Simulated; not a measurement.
# Phonons of SrSnB in the AlB2 type

Question: is the lattice of SrSnB in the AlB2 type stable, and if so, what are its coupling constant and resistivity?

Main program and level: unnamed code; DFT PBEsol, scalar-relativistic, plane waves, PAW; PAW set soft_1.

Most raw output is cut from this account.

The structure was built from a prototype and need not be the compound's stable phase.

## Step 1: The starting structure

It takes space group P-6m2 (No. 187, hexagonal). The conventional cell has a = 4.629 Å, b = 4.629 Å, c = 4.860 Å, α = 90.00°, β = 90.00°, γ = 120.00°. Nearest to Sr lie 6 Sn at 3.61 Å and 6 B at 3.61 Å. Nearest to B lie 3 Sn at 2.67 Å and 6 Sr at 3.61 Å. Nearest to Sn lie 3 B at 2.67 Å and 6 Sr at 3.61 Å. Farther neighbours are not listed.

## Step 2: Rough relaxation

The start is far from rest, so a relaxation with loose thresholds does the first part.

Input file input.yaml:

```yaml
crystal:
  lattice:
    - [4.6289, 0.0, 0.0]
    - [-2.31445, 4.00874, 0.0]
    - [0.0, 0.0, 4.86034]
  atoms:
    - { symbol: Sr, position: [0.0, 0.0, 0.0] }
    - { symbol: B, position: [0.33333333, 0.66666667, 0.5] }
    - { symbol: Sn, position: [0.66666667, 0.33333333, 0.5] }
kpoints:
  mp_grid: { grid: [6, 6, 4] }
hamiltonian:
  xc: pbesol
  pseudopotentials: { kind: paw, paw: { folder: soft_1 }, xc_functional: pbe }
scf:
  occupations: { method: gaussian, width: 0.1 }
output:
  forces: true
  stress: true
  eigenvalues: true
relax:
  adjacent_minimum: "off"
  f_tol: 0.05
  max_steps: 80
  cell: { stress_tol: 0.5 }
```

On the command line:

```console
$ dft run input.yaml --threads 4 --pin off --max-ram 12288MiB --backend cpu --events-out ev --progress --plain --runs-dir out
```

The job ended after 7.6 s (4 threads of Arm Neoverse V1, shared host; peak memory 0.4 GiB).

Step by step:

```tsv
step	energy less that of the first step (eV)	largest force component (eV/Å)	pressure (GPa)	volume (Å³)
1	0.0000	0.0000	-10.21	90.19
2	-0.7161	0.0000	-9.31	80.51
3	-1.2466	0.0000	-6.20	71.74
4	-1.4482	0.0000	1.18	63.84
5	-1.4525	0.0000	-0.23	65.27
6*	-1.4516	0.0000	-0.24	65.27
```

Relaxation steps marked * repeat the geometry before them on a plane-wave basis chosen anew for their cell, so energy and pressure can jump there.

The run keeps the 12 symmetry operations that it works with, so distortions that break them were not tested.

```tsv
cell as run	before	after	change
a (Å)	4.629	3.968	-14.3 %
b (Å)	4.629	3.968	-14.3 %
c (Å)	4.860	4.788	-1.5 %
volume (Å³/atom)	30.06	21.76	-27.6 %
```

Final coordinates:

```cif
data_structure
_symmetry_space_group_name_H-M 'P 1'
_symmetry_Int_Tables_number 1
_cell_length_a 3.9676
_cell_length_b 3.9676
_cell_length_c 4.7880
_cell_angle_alpha 90.000
_cell_angle_beta 90.000
_cell_angle_gamma 120.000
_cell_volume 65.27
loop_
_atom_site_label
_atom_site_type_symbol
_atom_site_fract_x
_atom_site_fract_y
_atom_site_fract_z
_atom_site_occupancy
Sr1 Sr 0.00000 0.00000 0.00000 1
B2 B 0.33333 0.66667 0.50000 1
Sn3 Sn 0.66667 0.33333 0.50000 1
```

This step gave:

* pressure: -0.2416 GPa
* volume per atom: 21.76 Å³/atom
* metallic on mesh: yes
* gap on the k-mesh: 0 eV

The largest force is now zero by symmetry and the largest stress component 0.29 GPa.

## Step 3: Relaxing cell and atoms

The structure is brought to rest under this functional.

input.yaml, the sections that differ from step 2:

```yaml
crystal:
  lattice:
    - [3.967594905, 0.0, 0.0]
    - [-1.9837974525, 3.4360379797, 0.0]
    - [0.0, 0.0, 4.788042108]
  atoms:
    - { symbol: Sr, position: [0.0, 0.0, 0.0] }
    - { symbol: B, position: [0.3333333333, 0.6666666667, 0.5] }
    - { symbol: Sn, position: [0.6666666667, 0.3333333333, 0.5] }
kpoints:
  mp_grid: { grid: [9, 9, 6] }
relax:
  adjacent_minimum: "off"
  f_tol: 0.005
  max_steps: 80
  cell: { stress_tol: 0.05 }
# hamiltonian, scf, output: as in step 2
```

It took 7.6 s on 4 threads; peak memory 0.42 GiB.

Relaxation path:

```tsv
step	energy less that of the first step (eV)	largest force component (eV/Å)	pressure (GPa)	volume (Å³)
1	0.0000	0.0000	-0.23	65.27
2	-0.0004	0.0000	0.11	64.86
3	-0.0004	0.0000	0.00	64.98
4	-0.0004	0.0000	0.00	64.98
```

The log counts 1 steps on a newly chosen plane-wave basis, not all of them marked here; energy and pressure can jump at such steps.

```tsv
conventional cell, symmetrised	before	after	change
a (Å)	3.968	3.967	-0.0 %
b (Å)	3.968	3.967	-0.0 %
c (Å)	4.788	4.767	-0.4 %
volume (Å³/atom)	21.76	21.66	-0.5 %
```

Final coordinates:

```xyz
3
Lattice="3.9671 0.0000 0.0000 -1.9836 3.4357 0.0000 0.0000 0.0000 4.7673" Properties=species:S:1:pos:R:3 pbc="T T T"
Sr    0.0000    0.0000    0.0000
B     0.0000    2.2904    2.3836
Sn    1.9836    1.1452    2.3836
```

This step gave:

```
pressure        : -0.001040 GPa
volume per atom : 21.66 Å³/atom
```

The largest force is now zero by symmetry and the largest stress component 0.0037 GPa.

## Step 4: Tight relaxation

No force is left; the cell is relaxed once more with another smearing and tight thresholds.

input.yaml, the sections that differ from step 3:

```yaml
crystal:
  lattice:
    - [3.967148118, 0.0, 0.0]
    - [-1.983574059, 3.4356510508, 0.0]
    - [0.0, 0.0, 4.7672821872]
  atoms:
    - { symbol: Sr, position: [0.0, 0.0, 0.0] }
    - { symbol: B, position: [0.3333333333, 0.6666666667, 0.5] }
    - { symbol: Sn, position: [0.6666666667, 0.3333333333, 0.5] }
scf:
  occupations: { method: methfessel_paxton, width: 0.2 }
relax:
  adjacent_minimum: "off"
  f_tol: 0.001
  max_steps: 60
  cell: { stress_tol: 0.01 }
# kpoints, hamiltonian, output: as in step 3
```

Run time: 5.7 s. Hardware: 4 threads; peak memory 0.41 GiB.

Little changed from the start: no atom moved by 0.005 Å and no cell edge by 0.1 %.

This step gave:

| Item | Value |
| --- | --- |
| pressure | -0.003325 GPa |

The largest force is now zero by symmetry and the largest stress component 0.0068 GPa, small enough for phonons.

## Step 5: Phonons by linear response: q 2×2×2, k 4×4×4

Before any scattering is computed, the phonons show whether the structure is a minimum.

Input file input.yaml:

```yaml
crystal:
  lattice:
    - [3.9666857854, 0.0, 0.0]
    - [-1.9833428927, 3.435250659, 0.0]
    - [0.0, 0.0, 4.7693278197]
  atoms:
    - { symbol: Sr, position: [0.0, 0.0, 0.0] }
    - { symbol: B, position: [0.3333333333, 0.6666666667, 0.5] }
    - { symbol: Sn, position: [0.6666666667, 0.3333333333, 0.5] }
kpoints:
  mp_grid: { grid: [4, 4, 4] }
hamiltonian:
  xc: pbesol
  pseudopotentials: { kind: paw, paw: { folder: soft_1 }, xc_functional: pbe }
scf:
  occupations: { method: methfessel_paxton, width: 0.2 }
output:
  eigenvalues: true
phonons:
  method: dfpt
  qmesh: [2, 2, 2]
  temperatures: { t_max: 1000, t_step: 50 }
  qpath:
    path:
      - [[0.0, 0.0, 0.0], [0.5, 0.0, 0.0], [0.33333333, 0.33333333, 0.0], [0.0, 0.0, 0.0], [0.0, 0.0, 0.5], [0.5, 0.0, 0.5], [0.33333333, 0.33333333, 0.5], [0.0, 0.0, 0.5]]
      - [[0.5, 0.0, 0.5], [0.5, 0.0, 0.0]]
      - [[0.33333333, 0.33333333, 0.5], [0.33333333, 0.33333333, 0.0]]
    npoints: 10
```

Elapsed: 23 s, on 4 threads; peak memory 0.48 GiB; 84 s of CPU time.

This step gave:

| Item | Value |
| --- | --- |
| share of imaginary modes in the plain interpolation between solved wavevectors | 0.0114 |
| highest frequency, solved or plainly interpolated | 556.9 cm⁻¹ |

Solved on the 2×2×2 mesh alone; all other wavevectors are interpolated. The phonon branches at the labelled points (cm⁻¹):

```tsv
point	branch 1	branch 2	branch 3	branch 4	branch 5	branch 6	branch 7	branch 8	branch 9
Γ	-18	0	0	0	129	129	155	557	557
halfway	-19	58	76	105	134	148	151	546	554
M	-38	79	114	128	140	143	189	534	551
halfway	40	98	109	128	134	144	189	534	548
K	84	91	113	128	130	146	190	534	545
halfway	24	74	80	109	138	146	158	544	553
Γ	-18	0	0	0	129	129	155	557	557
halfway	43	50	50	74	121	121	149	554	554
A	62	81	81	106	106	113	136	551	551
halfway	59	98	105	112	122	144	163	539	547
L	60	106	114	119	135	171	199	527	542
halfway	65	89	111	144	146	171	194	527	540
H	70	84	107	150	171	176	178	527	536
halfway	61	91	108	122	132	149	168	537	546
A	62	81	81	106	106	113	136	551	551
jump to L	60	106	114	119	135	171	199	527	542
halfway	38	92	116	132	136	149	195	530	547
M	-38	79	114	128	140	143	189	534	551
jump to H	70	84	107	150	171	176	178	527	536
halfway	79	97	101	142	143	166	186	531	541
K	84	91	113	128	130	146	190	534	545
```

Lowest modes at the softest wavevector of the mesh. The modes at q = (0.500, 0.000, 0.000) (shares of kinetic energy by element, %) (negative means imaginary):

```tsv
mode	frequency (cm⁻¹)	Sr %	B %	Sn %
1	-38.4	5	50	45
2	78.8	42	3	55
3	114.0	36	41	23
4	128.5	94	0	6
5	139.5	59	8	32
6	143.2	58	3	39
```

Displacements in mode 1 (-38.4 cm⁻¹), the largest set to 1, in the home cell:
```
Sr1  0.00  0.00  0.11
B2   0.00  0.00  1.00
Sn3  0.00  0.00 -0.29
```

Displacements in mode 2 (78.8 cm⁻¹), the largest set to 1, in the home cell:
```
Sr1 -0.58  1.00  0.00
B2   0.47 -0.81  0.00
Sn3  0.57 -0.98  0.00
```

Among the solved wavevectors the lowest mode, translations apart, is -38.4 cm⁻¹, imaginary.

## Step 6: Lattice stability: q 3×3×2, k 6×6×4

An imaginary mode on so few k-points may come from the sampling, so the phonons are repeated with another q and k mesh.

input.yaml, as its differences from that of step 5:

```diff
@@ -10,3 +10,3 @@
 kpoints:
-  mp_grid: { grid: [4, 4, 4] }
+  mp_grid: { grid: [6, 6, 4] }
 hamiltonian:
@@ -20,3 +20,3 @@
   method: dfpt
-  qmesh: [2, 2, 2]
+  qmesh: [3, 3, 2]
   temperatures: { t_max: 1000, t_step: 50 }
```

Elapsed: 66 s, on 4 threads; peak memory 0.54 GiB; 4.3 min of CPU time.

This step gave:

```yaml
share_of_imaginary_modes_in_the_plain_interpolation_between_solved_wavevectors: 0.0632
highest_frequency_solved_or_plainly_interpolated: 549.5 cm⁻¹
```

Solved on the 3×3×2 mesh alone; all other wavevectors are interpolated. Phonon branches along the path, in cm⁻¹:

```tsv
point	branch 1	branch 2	branch 3	branch 4	branch 5	branch 6	branch 7	branch 8	branch 9
Γ	-156	0	0	0	127	127	159	550	550
halfway	-82	61	73	104	138	151	153	536	542
M	74	80	122	124	140	143	183	524	532
halfway	89	89	121	127	139	141	184	503	545
K	98	99	118	130	136	144	187	490	549
halfway	-53	74	85	108	141	150	156	526	545
Γ	-156	0	0	0	127	127	159	550	550
halfway	-132	50	50	68	120	120	152	547	547
A	-105	80	80	105	105	107	138	545	545
halfway	-57	97	102	106	110	133	165	536	542
L	-29	107	110	112	115	155	198	524	537
halfway	-26	82	91	133	144	162	191	514	540
H	-21	66	88	135	171	174	175	505	541
halfway	-46	86	93	126	128	133	168	530	543
A	-105	80	80	105	105	107	138	545	545
jump to L	-29	107	110	112	115	155	198	524	537
halfway	46	87	110	127	133	146	191	524	534
M	74	80	122	124	140	143	183	524	532
jump to H	-21	66	88	135	171	174	175	505	541
halfway	64	81	104	129	151	165	185	498	545
K	98	99	118	130	136	144	187	490	549
```

The modes has structure finer than the step of the table below, so its rows give means over 25 cm⁻¹, whole bins alone (the curve runs from -166 to 576 cm⁻¹). Peaks (cm⁻¹: height): B 543.4: 0.0743; Sn 86.2: 0.0269, 132.9: 0.0292, 184.2: 0.0246; Sr 86.2: 0.0233, 128.2: 0.0470.

Phonopy on the run's constants, 17x17x13 mesh, Gaussian sigma 5.3 cm⁻¹. The modes by wavenumber; means over each step; values in 1/cm⁻¹/cell:

```tsv
wavenumber (cm⁻¹)	B	Sn	Sr
-150	6.2e-4	4.2e-5	4.8e-6
-125	0.00175	1.9e-4	2.7e-5
-100	0.00282	4.8e-4	7.9e-5
-75	0.00298	8.3e-4	2.5e-4
-50	0.00269	0.00128	6.9e-4
-25	0.00323	0.00204	0.00188
0	8.0e-4	6.2e-4	5.5e-4
25	0.00166	0.00207	0.00173
50	0.00240	0.00583	0.00412
75	0.00424	0.0192	0.0150
100	0.00558	0.0195	0.0202
125	0.00746	0.0229	0.0414
150	0.00579	0.0182	0.0255
175	0.00123	0.0176	0.00715
200	7.3e-5	0.00591	0.00142
225	0	8.6e-7	0
250	0	0	0
275	0	0	0
300	0	0	0
325	0	0	0
350	0	0	0
375	0	0	0
400	0	0	0
425	0	0	0
450	0	0	0
475	1.5e-4	1.0e-6	0
500	0.00906	1.7e-4	7.2e-6
525	0.0313	0.00141	2.1e-6
550	0.0361	0.00174	0
```

No LO-TO term; unit eigenvectors of the mass-weighted matrix. Modes at Γ, with each element's share of the kinetic energy (negative means imaginary):

```tsv
mode	frequency (cm⁻¹)	symmetry	Sr %	B %	Sn %
1	-155.7	A2''	1	94	5
2	0.0	unnamed	40	5	55
3	0.0	unnamed	40	5	55
4	0.0	unnamed	40	5	55
5	127.2	E'	60	3	37
6	127.2	E'	60	3	37
7	159.3	A2''	59	1	40
8	549.5	E'	0	92	8
9	549.5	E'	0	92	8
```

Displacements in mode 1 (-155.7 cm⁻¹), the largest set to 1:
```
Sr1  0.00  0.00 -0.03
B2   0.00  0.00  1.00
Sn3  0.00  0.00 -0.07
```

Displacements in mode 6 (127.2 cm⁻¹), the largest set to 1:
```
Sr1  1.00  0.03  0.00
B2  -0.64 -0.02  0.00
Sn3 -0.68 -0.02  0.00
```

Among the solved wavevectors the lowest mode, translations apart, is -156 cm⁻¹, imaginary.

## Step 7: Phonons by linear response: Fermi–Dirac smearing of 0.3 eV

The phonons are repeated on the same meshes with a wide Fermi–Dirac smearing, to see whether the soft mode comes from sharp features of the Fermi surface.

input.yaml, as its differences from that of step 6:

```diff
@@ -15,3 +15,3 @@
 scf:
-  occupations: { method: methfessel_paxton, width: 0.2 }
+  occupations: { method: fermi_dirac, width: 0.3 }
 output:
```

Run time: 76 s. Hardware: 4 threads; peak memory 0.58 GiB.

This step gave:

```yaml
share_of_imaginary_modes_in_the_plain_interpolation_between_solved_wavevectors: 0.0247
highest_frequency_solved_or_plainly_interpolated: 549.4 cm⁻¹
```

Solved on the 3×3×2 mesh alone; all other wavevectors are interpolated. Phonon branches along the path, in cm⁻¹:

```tsv
point	branch 1	branch 2	branch 3	branch 4	branch 5	branch 6	branch 7	branch 8	branch 9
Γ	-105	0	0	0	126	126	160	534	534
halfway	-54	58	73	104	135	152	152	525	538
M	73	76	118	127	139	141	186	517	540
halfway	88	91	124	127	138	141	185	507	546
K	99	106	121	130	141	143	186	499	549
halfway	-22	74	86	107	140	149	156	521	541
Γ	-105	0	0	0	126	126	160	534	534
halfway	-87	49	49	67	119	119	151	533	533
A	-66	80	80	104	104	110	132	533	533
halfway	50	101	103	107	108	138	162	525	535
L	62	106	109	113	133	167	197	518	535
halfway	66	88	102	143	143	173	191	506	543
H	68	85	98	145	173	175	182	497	548
halfway	58	91	94	124	134	138	166	520	538
A	-66	80	80	104	104	110	132	533	533
jump to L	62	106	109	113	133	167	197	518	535
halfway	66	86	117	132	132	150	192	517	538
M	73	76	118	127	139	141	186	517	540
jump to H	68	85	98	145	173	175	182	497	548
halfway	81	99	102	136	160	165	183	498	548
K	99	106	121	130	141	143	186	499	549
```

Among the solved wavevectors the lowest mode, translations apart, is -105 cm⁻¹, imaginary.

## Step 8: Results

```yaml
phonon_run_of_the_rows_without_a_label_of_their_own: PBEsol, q 3×3×2, k 6×6×4
softest_mode_on_the_q_mesh: -156 cm⁻¹ at q = (0, 0, 0)
highest_frequency_solved_or_plainly_interpolated: 550 cm⁻¹
```

What this shows: The lattice is dynamically unstable at this level: a mode at q = (0, 0, 0) is imaginary, 156i cm⁻¹, so no harmonic coupling constant or resistivity is defined for this structure. These meshes are coarse, and single modes of a metal can move by tens of cm⁻¹ with the k mesh. The coarser mesh found an imaginary mode at another wavevector, which this mesh lacks. The phonon runs are not spin-polarised. The PAW files were made for PBE; under other functionals the run regenerates their frozen core. The structure was built by hand as an ordered model, and its stability against other phases was not tested.

[Logs are printed without paths, hosts, clocks, repeated set-up lines and the standing remarks that a program may print on its own settings, such as how far it seeks lower states.]

[Hosts, paths, dates, database ids (printed as entryN), source tags and the programs' standing remarks are cut or masked in the printed files.]
